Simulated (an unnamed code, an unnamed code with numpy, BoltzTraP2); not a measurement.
# Strain and the band edges of ScAgTe2 (invented, alpha-NaFeO2 type), part 2 of 2

Aim: how do the band edges of ScAgTe2 (invented, alpha-NaFeO2 type) move and split under small strains? The cell was relaxed beforehand at this level; its volume lies 18.9 % under that of the starting entry.

unnamed code; DFT PBEsol, scalar-relativistic, plane waves, PAW.

So far. Step 5 (Strained cell: uniform, -0.5 %): The pressure is 0.98 GPa.

## 9. Strained cell: along z, -0.5 %

The same strain reversed: the difference of the two runs gives the linear term.

The cell differs from the one that the last finished run ended in (a 7.286 → 7.222 Å, b 7.286 → 7.222 Å, c 7.286 → 7.222 Å, α 33.1 → 33.4°, β 33.1 → 33.4°, γ 33.1 → 33.4°).

Input file input.yaml:

```yaml
crystal:
  lattice:
    - [2.0747495008, 1.1978571828, 6.8125763246]
    - [-2.0747495008, 1.1978571828, 6.8125763246]
    - [0.0, -2.3957143656, 6.8125763246]
  atoms:
    - { symbol: Ag, position: [1.0, 0.0, 0.0] }
    - { symbol: Sc, position: [0.5, 0.5, 0.5] }
    - { symbol: Te, position: [0.248478799, 0.248478799, 0.248478799] }
    - { symbol: Te, position: [0.751521201, 0.751521201, 0.751521201] }
kpoints:
  mp_grid: { grid: [9, 9, 9] }
hamiltonian:
  xc: pbesol
scf:
  occupations: { method: gaussian, width: 0.01 }
  n_extra_bands: 8
output:
  forces: true
  stress: true
  eigenvalues: true
  eigenstates:
    kpoints:
      - [0.0, 0.5, 0.5]
      - [0.5, 0.0, 0.5]
      - [0.5, 0.5, 0.0]
      - [0.5, 0.5, 0.5]
      - [0.5, 0.5, 0.5]
  write_potential: true
  volumetric_format: npy
relax:
  adjacent_minimum: "off"
  f_tol: 0.002
  max_steps: 30
```

Run with:

```
$ dft run input.yaml --threads 2 --pin off --max-ram 5120MiB --backend cpu --events-out ev --progress --plain --runs-dir out
```

Numbers of over 12 decimals in the logs are rounded to 6 here.

The program printed:

```text
[...]
Crystal: 4 atoms, lattice volume = 101.586 Å³
Basis set: ecut = 420 eV, 1943 PW (Γ), FFT grids on a1−a2, a2, −a2+a3, exchange–correlation on 60×100×60 points (8 copies of the dense FFT grid, shifted against one another)
Bands: 39, of which v1, the nominal top of the filled ones, is band 31 counted from 1 (30 counted from 0)
Symmetry: 12 space group operations
[...]
--- Relaxed structure (3 steps of the walk, 2 accepted, 0 SCFs on fresh bases) ---
  F+E_penalty+E_count = -23439.44093773 eV   max|allowed force component| = 1.981e-5 eV/Å
  atoms:
    - { symbol: Ag, position: [1.000000, -1.1102230246251565e-16, 5.551115123125783e-17] }
    - { symbol: Sc, position: [0.500000, 0.500000, 0.500000] }
    - { symbol: Te, position: [0.248581, 0.248581, 0.248581] }
    - { symbol: Te, position: [0.751419, 0.751419, 0.751419] }
[key lines of the parts left out:]
SCF converged after 6 iterations
Free energy (F): -23439.440938 eV
Fermi energy:    11.407475 eV
P = ⅓ Tr σ = 0.3216 GPa (3.216 kbar)
```

Run time: 23 s. Hardware: 2 threads of Arm Neoverse V2, shared host; peak memory 0.57 GiB.

From the run's Fermi level; bands 1 to 31 are filled. Levels at the listed points:

| k1 | k2 | k3 | band 29 (eV) | band 30 (eV) | band 31 (eV) | band 32 (eV) | band 33 (eV) | band 34 (eV) |
| --- | --- | --- | --- | --- | --- | --- | --- | --- |
| 0 | 0.5 | 0.5 | -2.422 | -1.612 | -1.241 | 0.0503 | 0.8989 | 1.42 |
| 0.5 | 0 | 0.5 | -2.422 | -1.612 | -1.241 | 0.0503 | 0.8989 | 1.42 |
| 0.5 | 0.5 | 0 | -2.422 | -1.612 | -1.241 | 0.0503 | 0.8989 | 1.42 |
| 0.5 | 0.5 | 0.5 | -2.288 | -0.0673 | -0.0673 | 0.6476 | 0.6476 | 0.8903 |
| 0.5 | 0.5 | 0.5 | -2.288 | -0.0673 | -0.0673 | 0.6476 | 0.6476 | 0.8903 |

## 10. Deformation potentials

Levels of different cells share no zero. Differences between bands need none; single edges are taken against a deep semicore band.

This step: DFT PBEsol, scalar-relativistic, plane waves, PAW (unnamed code with numpy post-processing).

Numbers from this step:

```yaml
modulus_for_uniform_scaling_voigt: 62.2 GPa
conduction_volume_potential: -2.219 eV, from the deepest semicore band
valence_volume_potential: -5.064 eV, from the deepest semicore band
longitudinal_constants: 99.7, 99.7, 83.5 GPa, along x, y and z of the run's Cartesian frame, ions relaxed
effective_acoustic_potentials: 3.78, 5.19 eV, electrons and holes, as the scattering model takes them: the volume part, with a shear part where a uniaxial potential or b and d were obtained; below cubic symmetry the r.m.s. over the strain directions that were run, each counted once
bulk_modulus: 62.2 GPa
volume_deformation_potential_of_the_gap: 2.845 eV, dE_gap/dlnV
pressure_coefficient_of_the_gap: -41.7 meV/GPa
```

Central differences at +-0.005; hydro per unit volume strain; mean over a degenerate set; potential at the nuclei: smooth potential under a Gaussian of 0.2 Å, mean over atoms; neither reference gives absolute potentials. Deformation, by row:

| strain | band | point | kx (Å⁻¹) | ky (Å⁻¹) | kz (Å⁻¹) | dE/d(strain), from the electrostatic potential at the nuclei (eV) | the same from the deepest semicore band (eV) | lowest branch less the mean (eV) | highest branch less the mean (eV) |
| --- | --- | --- | --- | --- | --- | --- | --- | --- | --- |
| hydro | conduction | F | 0.757 | 0.437 | -0.306 | - | -2.219 | - | - |
| hydro | conduction | T | 0 | 0 | -0.459 | - | -3.404 | 0 | 0 |
| hydro | valence | T | 0 | 0 | -0.459 | - | -5.064 | 0 | 0 |
| xx | conduction | F | 0.757 | 0.437 | -0.306 | - | -1.738 | - | - |
| xx | conduction | F | 0 | -0.874 | -0.306 | - | 1.139 | - | - |
| xx | conduction | T | 0 | 0 | -0.459 | - | -3.91 | -1.768 | 1.768 |
| xx | valence | T | 0 | 0 | -0.459 | - | -6.049 | -2.733 | 2.733 |
| zz | conduction | F | 0.757 | 0.437 | -0.306 | - | -5.105 | - | - |
| zz | conduction | T | 0 | 0 | -0.459 | - | -2.41 | 0 | 0 |
| zz | valence | T | 0 | 0 | -0.459 | - | -3.122 | 0 | 0 |

One per cent more volume, by uniform scaling, moves the gap of 0.11 eV by +28 meV.

## 11. What came out

* modulus for uniform scaling (Voigt): 62.2 GPa
* conduction volume potential: -2.219 eV, from the deepest semicore band
* valence volume potential: -5.064 eV, from the deepest semicore band
* longitudinal constants: 99.7, 99.7, 83.5 GPa, along x, y and z of the run's Cartesian frame, ions relaxed
* effective acoustic potentials: 3.78, 5.19 eV, electrons and holes, as the scattering model takes them: the volume part, with a shear part where a uniaxial potential or b and d were obtained; below cubic symmetry the r.m.s. over the strain directions that were run, each counted once
* bulk modulus: 62.2 GPa
* volume deformation potential of the gap: 2.845 eV, dE_gap/dlnV
* pressure coefficient of the gap: -41.7 meV/GPa

The gap changes by 2.85 eV per unit of uniform volume strain, and by -42 meV per GPa of hydrostatic pressure. Uniform shrinking of the cell narrows the gap. Pressure strains the axes unevenly, so the pressure coefficient follows from the strain along each axis and is not the volume potential over the bulk modulus. Differences between bands need no reference. Shifts of a single edge depend on the reference, and the one used here is not absolute. Spin–orbit coupling is left out, which can shift and split bands of the heavier elements. The structure was built on a prototype and is not known to exist; its stability against other structures was not tested. Below cubic symmetry pressure strains the axes unequally, so the pressure coefficient is built from the potentials along the axes and differs from −a/B.

[Launcher and loader lines and one remark on files are left out of these logs.]

[Logs are printed without paths, hosts, clocks, repeated set-up lines and the standing remarks that a program may print on its own settings, such as how far it seeks lower states.]

[Hosts, paths, dates, database ids (printed as entryN), source tags and the programs' standing remarks are cut or masked in the printed files.]
